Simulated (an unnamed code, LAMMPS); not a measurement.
# A ladder of settings on liquid Al2O3 at 2400 K (105 atoms), part 2 of 4

One fixed geometry of liquid Al2O3 at 2400 K (105 atoms) is solved on a ladder of settings. A setting counts as converged where the r.m.s. difference of forces stays under 1 % of the r.m.s. force.

unnamed code; Kohn-Sham DFT, PBE, PAW (set soft_2), plane waves.

The cell: 42 Al and 63 O. The starting topology of bonds comes from the classical model. Only the Γ point is sampled, in a cell whose shortest periodic width is 11 Å.

So far. Step 3 (Plane-wave single point): The r.m.s. force component of 2.7 eV/Å and the pressure of 5.7 GPa set the scale for the differences below.

## 4. Support functions low

With localised support functions most steps grow linearly with size, though the diagonalisation grows faster unless the density matrix is cut; this run measures error and cost at this size.

This step: Kohn-Sham DFT, PBE, PAW (set soft_2), localised support functions (low) (unnamed code).

input.yaml reads:

```yaml
crystal:
  lattice:
    - [10.6756, 0.0, 0.0]
    - [0.0, 10.6756, 0.0]
    - [0.0, 0.0, 10.6756]
  atoms:
    [... the 105 atom lines of step 3 ...]
kpoints:
  mp_grid: { grid: [1, 1, 1] }
hamiltonian:
  xc: pbe
scf:
  occupations: { method: fermi_dirac, width: 0.207 }
  eigensolver: { kind: { support_functions: { accuracy: low } } }
  max_iter: 150
output:
  forces: true
  stress: true
  populations: true
  dos:
    method: { smearing: { sigma: 0.1 } }
    de: 0.1
    projected: { site_lists: { Al: [Al], O: [O] } }
  eigenvalues: true
```

Launch:

```console
$ dft run input.yaml --threads 4 --pin off --max-ram 8192MiB --backend cpu --events-out ev --progress --plain --runs-dir out
```

Output:

```text
Warning: scf.eigensolver.kind.support_functions: disabling space-group detection — the functions' gradient is summed over unrotated k-points, so no spatial operation reduces the k-mesh or symmetrises the density; time reversal is kept, so that k and −k are solved as one point where they differ and the mesh holds both, and exact exchange and, on two spinor components, a DFT+U term hold to it where the run has them: [...]
settings of this run that can trade accuracy for cost: scf.eigensolver.kind.support_functions; scf.eigensolver.kind.support_functions.accuracy: low [...]
[...]
Crystal: 105 atoms, lattice volume = 1216.681 Å³
Basis set: ecut = 420 eV, 23847 PW (Γ), exchange–correlation on 150×150×150 points (8 copies of the dense FFT grid, shifted against one another)
Bands: 321, of which v1, the nominal top of the filled ones, is band 252 counted from 1 (251 counted from 0)
Symmetry: 1 space group operations
k-points: 1
[...]
SCF iter   1: F=—  HF=-58413.802947 eV  |F-HF|=—  |Δ(HF+E_count)|=         —  Δρ=1.35e-1  dr2=2.32e2  ethr=1.00e-1
[...]
SCF iter  12: F=—  HF=-58415.692316 eV  |F-HF|=—  |Δ(HF+E_count)|=   4.55e-3  Δρ=4.69e-5  dr2=2.32e-5  ethr=9.97e-9  κ⁻¹=6.2e-6(r=7)
SCF iter  13: F=-58415.693789 eV  HF=-58415.693790 eV  |F-HF|=1.08e-6  |Δ(HF+E_count)|=   1.47e-3  Δρ=1.83e-5  dr2=4.20e-6  ethr=4.61e-9
SCF 1 converged in 13 iterations: F = -58415.725606 eV  dr2 = 4.20e-6
[...]
output.dos: on the support functions the solved levels are converged up to 5.840 eV from the Fermi level, so that the curves end at 5.199 eV, below the run's highest bands: a larger scf.n_extra_bands or scf.max_iter (beside forces or a stress its default or more) can extend them
SCF converged after 13 iterations
Stability not checked: this state was not tested for a lower state beside it, because the mixer in use, unlike msr1, does not test its closes by its own steps (another_mixer; see scf.mixing.algorithm and scf.lower_state_search)
Free energy (F): -58415.725606 eV
[...]
Internal energy: -58415.569312 eV  (E = F + TS)
E sigma→0 (E₀):  -58415.647459 eV
Entropy (-TS):   -0.156294 eV (-1.489 meV/atom)
Fermi energy:    6.380934 eV
[...]
Σ components = -58415.725606   (vs F -58415.725606, Δ=0.00e0)
--- Forces (eV/Å), atoms counted from 1 ---
  atom   1  Al     0.18760916    -0.38975725     0.41574485
  atom   2  Al    -2.56260843     1.94852129     7.12767860
  atom   3  Al     8.61254097     4.31376407     1.80882037
  atom   4  Al     6.87673580     4.20307276    -4.23697883
[...]
atom 105  O     -0.19891376    -0.88390134     0.48008043
  max |Σ_I F_I| component: 1.95e-3 eV/Å
--- Stress (GPa, compression-positive) ---
        5.133163      -1.173458       2.385165
       -1.173458       8.315459      -0.320462
        2.385152      -0.320473       3.725569
  P = ⅓ Tr σ = 5.7247 GPa (57.247 kbar)
--- Band table (eV) ---
[...]
--- Löwdin populations: 105 sites ---
  site symbol       q [e]
     0     Al      1.6910
     1     Al      1.5138
     2     Al      1.6351
[...]
104      O      6.7835
  spilling = 0.008822 (of n_electrons = 504.000000)
[...]
```

Run time: 2.2 min. Hardware: 4 threads of Arm Neoverse V2, shared host; peak memory 2.8 GiB.

The program notes that the band table was not solved further than the SCF left it and it switched symmetry off.

Keys that differ from the reference: support_functions.accuracy = "low" and scf.max_iter = 150.

Forces differ from the reference by 1.0 meV/Å r.m.s., 0.038 % of their size, well within a tolerance of 1 %; the energy by -4.4 meV/atom. It took 2.2 min and 13 cycles; the reference's time can't be set against it, since the two runs asked for unlike analyses.

## 5. Functional LDA

LDA has no gradient correction and tends to overbind.

This step: Kohn-Sham DFT, LDA, PAW (set soft_2), plane waves (unnamed code).

input.yaml, the sections that differ from step 4:

```yaml
hamiltonian:
  xc: lda
scf:
  occupations: { method: fermi_dirac, width: 0.207 }
output:
  forces: true
  stress: true
  populations: true
  dos:
    method: { smearing: { sigma: 0.08 } }
    de: 0.1
    projected: { site_lists: { Al: [Al], O: [O] } }
  eigenvalues: true
# crystal, kpoints: as in step 4
```

Output:

```text
[...]
Crystal: 105 atoms, lattice volume = 1216.681 Å³
Basis set: ecut = 420 eV, 23847 PW (Γ)
Bands: 372, of which v1, the nominal top of the filled ones, is band 252 counted from 1 (251 counted from 0)
Symmetry: 1 space group operations
[...]
k-points: 1
[...]
SCF iter   1: F=—  HF=-56622.816349 eV  |F-HF|=—  |Δ(HF+E_count)|=         —  Δρ=1.48e-2  dr2=2.54e0  ethr=1.77e-3  ⟨swp⟩=5.0  Hψ=1592  notcnv=0  defer=49
[...]
SCF iter  10: F=—  HF=-56622.076228 eV  |F-HF|=—  |Δ(HF+E_count)|=   2.12e-8  Δρ=6.99e-6  dr2=5.28e-7  ethr=2.55e-10  ⟨swp⟩=2.0  Hψ=623  notcnv=0  defer=49
SCF iter  11: F=-56622.076227 eV  HF=-56622.076228 eV  |F-HF|=4.98e-9  |Δ(HF+E_count)|=   6.18e-8  Δρ=1.51e-6  dr2=3.19e-8  ethr=1.98e-11  ⟨swp⟩=15.0  Hψ=2013  notcnv=0
SCF 1 converged in 11 iterations: F = -56622.076227 eV  dr2 = 3.19e-8
[...]
SCF converged after 11 iterations
Free energy (F): -56622.076227 eV
[...]
Internal energy: -56621.900059 eV  (E = F + TS)
E sigma→0 (E₀):  -56621.988143 eV
Entropy (-TS):   -0.176169 eV (-1.678 meV/atom)
Fermi energy:    5.954873 eV
[...]
Σ components = -56622.076227   (vs F -56622.076227, Δ=0.00e0)
--- Forces (eV/Å), atoms counted from 1 ---
  atom   1  Al    -0.08624240    -0.50521251     0.31945802
  atom   2  Al    -2.55720506     1.80110696     6.88101378
  atom   3  Al     8.27011621     4.15276394     1.65331701
  atom   4  Al     6.68917441     4.01515403    -4.02468477
[...]
atom 105  O     -0.02643075    -0.73714064     0.29353054
  max |Σ_I F_I| component: 2.62e-4 eV/Å
--- Stress (GPa, compression-positive) ---
       -2.779597      -1.011796       2.433076
       -1.011796      -0.092378      -0.271989
        2.433075      -0.271990      -4.605233
  P = ⅓ Tr σ = -2.4924 GPa (-24.924 kbar)
--- Band table (eV) ---
[...]
--- Löwdin populations: 105 sites ---
  site symbol       q [e]
     0     Al      1.7315
     1     Al      1.5566
     2     Al      1.6790
[...]
104      O      6.7552
  spilling = 0.009013 (of n_electrons = 504.000000)
```

Wall time 17 s (4 threads); peak memory 1.4 GiB; 66 s of CPU time.

Forces differ from the reference by 169 meV/Å r.m.s., 6.2 % of their size; the pressure by -8.2 GPa and the gap by -0.052 eV.

## 6. Functional BLYP

BLYP pairs Becke exchange with LYP correlation, a common choice for molecules and liquids; it tends to underbind solids.

This step: Kohn-Sham DFT, BLYP, PAW (set soft_2), plane waves (unnamed code).

Edit input.yaml of step 5 so:

```diff
@@ -10,3 +10,3 @@
 hamiltonian:
-  xc: lda
+  xc: blyp
 scf:
```

Output:

```text
[...]
Crystal: 105 atoms, lattice volume = 1216.681 Å³
Basis set: ecut = 420 eV, 23847 PW (Γ), exchange–correlation on 144×144×144 points (8 copies of the dense FFT grid, shifted against one another)
Bands: 372, of which v1, the nominal top of the filled ones, is band 252 counted from 1 (251 counted from 0)
Symmetry: 1 space group operations
[...]
k-points: 1
[...]
SCF iter   1: F=—  HF=-58689.657152 eV  |F-HF|=—  |Δ(HF+E_count)|=         —  Δρ=1.79e-2  dr2=2.88e0  ethr=1.77e-3  ⟨swp⟩=5.0  Hψ=1584  notcnv=0  defer=51
[...]
SCF iter  10: F=—  HF=-58688.885338 eV  |F-HF|=—  |Δ(HF+E_count)|=   1.82e-7  Δρ=6.46e-6  dr2=4.49e-7  ethr=2.08e-10  ⟨swp⟩=2.0  Hψ=553  notcnv=0  defer=68
SCF iter  11: F=-58688.885338 eV  HF=-58688.885338 eV  |F-HF|=8.64e-9  |Δ(HF+E_count)|=   1.81e-8  Δρ=1.33e-6  dr2=2.26e-8  ethr=1.98e-11  ⟨swp⟩=15.0  Hψ=2115  notcnv=0
SCF 1 converged in 11 iterations: F = -58688.885338 eV  dr2 = 2.26e-8
[...]
SCF converged after 11 iterations
Free energy (F): -58688.885338 eV
[...]
Internal energy: -58688.753208 eV  (E = F + TS)
E sigma→0 (E₀):  -58688.819273 eV
Entropy (-TS):   -0.132130 eV (-1.258 meV/atom)
Fermi energy:    6.779167 eV
[...]
Σ components = -58688.885338   (vs F -58688.885338, Δ=0.00e0)
--- Forces (eV/Å), atoms counted from 1 ---
  atom   1  Al     0.15480046    -0.34202115     0.37806926
  atom   2  Al    -2.60052494     1.89634328     7.02653980
  atom   3  Al     8.38676166     4.29905960     1.67343162
  atom   4  Al     6.76649378     4.15908755    -4.13217354
[...]
atom 105  O     -0.12999900    -1.00097002     0.47932249
  max |Σ_I F_I| component: 2.96e-4 eV/Å
--- Stress (GPa, compression-positive) ---
        7.204481      -1.219393       2.435848
       -1.219407      10.445057      -0.299594
        2.435875      -0.299565       5.729440
  P = ⅓ Tr σ = 7.7930 GPa (77.930 kbar)
--- Band table (eV) ---
[...]
--- Löwdin populations: 105 sites ---
  site symbol       q [e]
     0     Al      1.6721
     1     Al      1.4967
     2     Al      1.6125
[...]
104      O      6.8013
  spilling = 0.008556 (of n_electrons = 504.000000)
```

It took 18 s on 4 threads; peak memory 1.5 GiB.

Forces differ from the reference by 65 meV/Å r.m.s., 2.4 % of their size; the pressure by +2.1 GPa and the gap by +0.067 eV.

## 7. Cutoff 600 eV

The basis is enlarged, to see how much basis error the reference still holds. It goes from 420 to 600 eV.

This step: Kohn-Sham DFT, PBE, PAW (set soft_2), plane waves (unnamed code).

input.yaml, the sections that differ from step 6:

```yaml
hamiltonian:
  xc: pbe
output:
  forces: true
  stress: true
  populations: true
  dos:
    method: { smearing: { sigma: 0.15 } }
    de: 0.1
    projected: { site_lists: { Al: [Al], O: [O] } }
  eigenvalues: true
basis:
  ecutwfc: "600 eV"
# crystal, kpoints, scf: as in step 6
```

Output:

```text
[...]
Crystal: 105 atoms, lattice volume = 1216.681 Å³
Basis set: ecut = 600 eV, 40651 PW (Γ), exchange–correlation on 180×180×180 points (8 copies of the dense FFT grid, shifted against one another)
Bands: 372, of which v1, the nominal top of the filled ones, is band 252 counted from 1 (251 counted from 0)
Symmetry: 1 space group operations
[...]
k-points: 1
[...]
SCF iter   1: F=—  HF=-58415.641931 eV  |F-HF|=—  |Δ(HF+E_count)|=         —  Δρ=3.55e-3  dr2=1.71e-1  ethr=1.77e-3  ⟨swp⟩=5.0  Hψ=1590  notcnv=0  defer=51
[...]
SCF iter   9: F=—  HF=-58415.623886 eV  |F-HF|=—  |Δ(HF+E_count)|=   1.80e-6  Δρ=5.78e-6  dr2=4.80e-7  ethr=6.73e-10  ⟨swp⟩=2.0  Hψ=503  notcnv=0  defer=51
SCF iter  10: F=-58415.623887 eV  HF=-58415.623887 eV  |F-HF|=4.60e-8  |Δ(HF+E_count)|=   5.31e-7  Δρ=2.53e-6  dr2=8.43e-8  ethr=1.98e-11  ⟨swp⟩=17.0  Hψ=2204  notcnv=0
SCF 1 converged in 10 iterations: F = -58415.623887 eV  dr2 = 8.43e-8
[...]
SCF converged after 10 iterations
Free energy (F): -58415.623887 eV
[...]
Internal energy: -58415.467541 eV  (E = F + TS)
E sigma→0 (E₀):  -58415.545714 eV
Entropy (-TS):   -0.156346 eV (-1.489 meV/atom)
Fermi energy:    6.380510 eV
[...]
Σ components = -58415.623887   (vs F -58415.623887, Δ=0.00e0)
--- Forces (eV/Å), atoms counted from 1 ---
  atom   1  Al     0.18821275    -0.38912731     0.41663206
  atom   2  Al    -2.56251046     1.94915426     7.12978002
  atom   3  Al     8.61437614     4.31442357     1.80958497
  atom   4  Al     6.87707354     4.20275785    -4.23833966
[...]
atom 105  O     -0.19942579    -0.88391696     0.48033594
  max |Σ_I F_I| component: 6.47e-5 eV/Å
--- Stress (GPa, compression-positive) ---
        5.132318      -1.173435       2.384974
       -1.173433       8.315266      -0.320743
        2.384963      -0.320754       3.725400
  P = ⅓ Tr σ = 5.7243 GPa (57.243 kbar)
--- Band table (eV) ---
[...]
--- Löwdin populations: 105 sites ---
  site symbol       q [e]
     0     Al      1.6912
     1     Al      1.5140
     2     Al      1.6353
[...]
104      O      6.7833
  spilling = 0.008831 (of n_electrons = 504.000000)
```

The job ended after 26 s (4 threads; peak memory 2.4 GiB; 1.7 min of CPU time).

Forces differ from the reference by 0.76 meV/Å r.m.s., 0.028 % of their size, well within a tolerance of 1 %; the energy by -3.4 meV/atom.

## 8. Support functions medium

With localised support functions most steps grow linearly with size, though the diagonalisation grows faster unless the density matrix is cut; this run measures error and cost at this size. Besides, the program derives a nominal cutoff of 464 eV for this run, against the reference's 420.

This step: Kohn-Sham DFT, PBE, PAW (set soft_2), localised support functions (medium) (unnamed code).

Edit input.yaml of step 7 so:

```diff
@@ -13,2 +13,4 @@
   occupations: { method: fermi_dirac, width: 0.207 }
+  eigensolver: { kind: { support_functions: { accuracy: medium } } }
+  max_iter: 150
 output:
@@ -22,3 +24 @@
   eigenvalues: true
-basis:
-  ecutwfc: "600 eV"
```

Output:

```text
[...]
Warning: basis.ecutwfc = 464 eV, auto-derived: no grid that the accuracy of the support functions lays serves the files at the lower one that their records recommend; a deck with other species or settings can derive another value
[...]
Crystal: 105 atoms, lattice volume = 1216.681 Å³
Basis set: ecut = 464 eV, 27609 PW (Γ), exchange–correlation on 160×160×160 points (8 copies of the dense FFT grid, shifted against one another)
Bands: 321, of which v1, the nominal top of the filled ones, is band 252 counted from 1 (251 counted from 0)
Symmetry: 1 space group operations
k-points: 1
[...]
SCF iter   1: F=—  HF=-58413.807101 eV  |F-HF|=—  |Δ(HF+E_count)|=         —  Δρ=1.35e-1  dr2=2.32e2  ethr=1.00e-1
[...]
SCF iter  13: F=—  HF=-58415.694864 eV  |F-HF|=—  |Δ(HF+E_count)|=   1.47e-3  Δρ=1.83e-5  dr2=4.20e-6  ethr=4.61e-9  κ⁻¹=1.0e-5(r=7)
SCF iter  14: F=-58415.697640 eV  HF=-58415.697640 eV  |F-HF|=1.47e-8  |Δ(HF+E_count)|=   2.78e-3  Δρ=7.40e-6  dr2=7.83e-7  ethr=8.33e-10
SCF 1 converged in 14 iterations: F = -58415.726682 eV  dr2 = 7.83e-7
[...]
SCF converged after 14 iterations
[...]
Free energy (F): -58415.726682 eV
[...]
Internal energy: -58415.570431 eV  (E = F + TS)
E sigma→0 (E₀):  -58415.648557 eV
Entropy (-TS):   -0.156252 eV (-1.488 meV/atom)
Fermi energy:    6.380749 eV
[...]
Σ components = -58415.726682   (vs F -58415.726682, Δ=0.00e0)
--- Forces (eV/Å), atoms counted from 1 ---
  atom   1  Al     0.18743700    -0.38948836     0.41579885
  atom   2  Al    -2.56246911     1.94864988     7.12746649
  atom   3  Al     8.61226051     4.31365945     1.80873178
  atom   4  Al     6.87636388     4.20301884    -4.23668287
[...]
atom 105  O     -0.19887304    -0.88388482     0.48002264
  max |Σ_I F_I| component: 2.08e-3 eV/Å
--- Stress (GPa, compression-positive) ---
        5.133482      -1.173276       2.385196
       -1.173277       8.315895      -0.320485
        2.385183      -0.320496       3.725879
  P = ⅓ Tr σ = 5.7251 GPa (57.251 kbar)
--- Band table (eV) ---
[...]
--- Löwdin populations: 105 sites ---
  site symbol       q [e]
     0     Al      1.6910
     1     Al      1.5138
     2     Al      1.6351
[...]
104      O      6.7836
  spilling = 0.008821 (of n_electrons = 504.000000)
[...]
```

Elapsed: 2.3 min, on 4 threads; peak memory 2.8 GiB; 9 min of CPU time.

Keys that differ from the reference: support_functions.accuracy = "medium" and scf.max_iter = 150.

Forces differ from the reference by 1.0 meV/Å r.m.s., 0.038 % of their size, well within a tolerance of 1 %; the energy by -4.4 meV/atom. It took 2.3 min and 14 cycles; the reference's time can't be set against it, since the two runs asked for unlike analyses.

[end of part 2 of 4]

[Logs are printed without paths, hosts, clocks, repeated set-up lines and the standing remarks that a program may print on its own settings, such as how far it seeks lower states.]

[Hosts, paths, dates, database ids (printed as entryN), source tags and the programs' standing remarks are cut or masked in the printed files.]
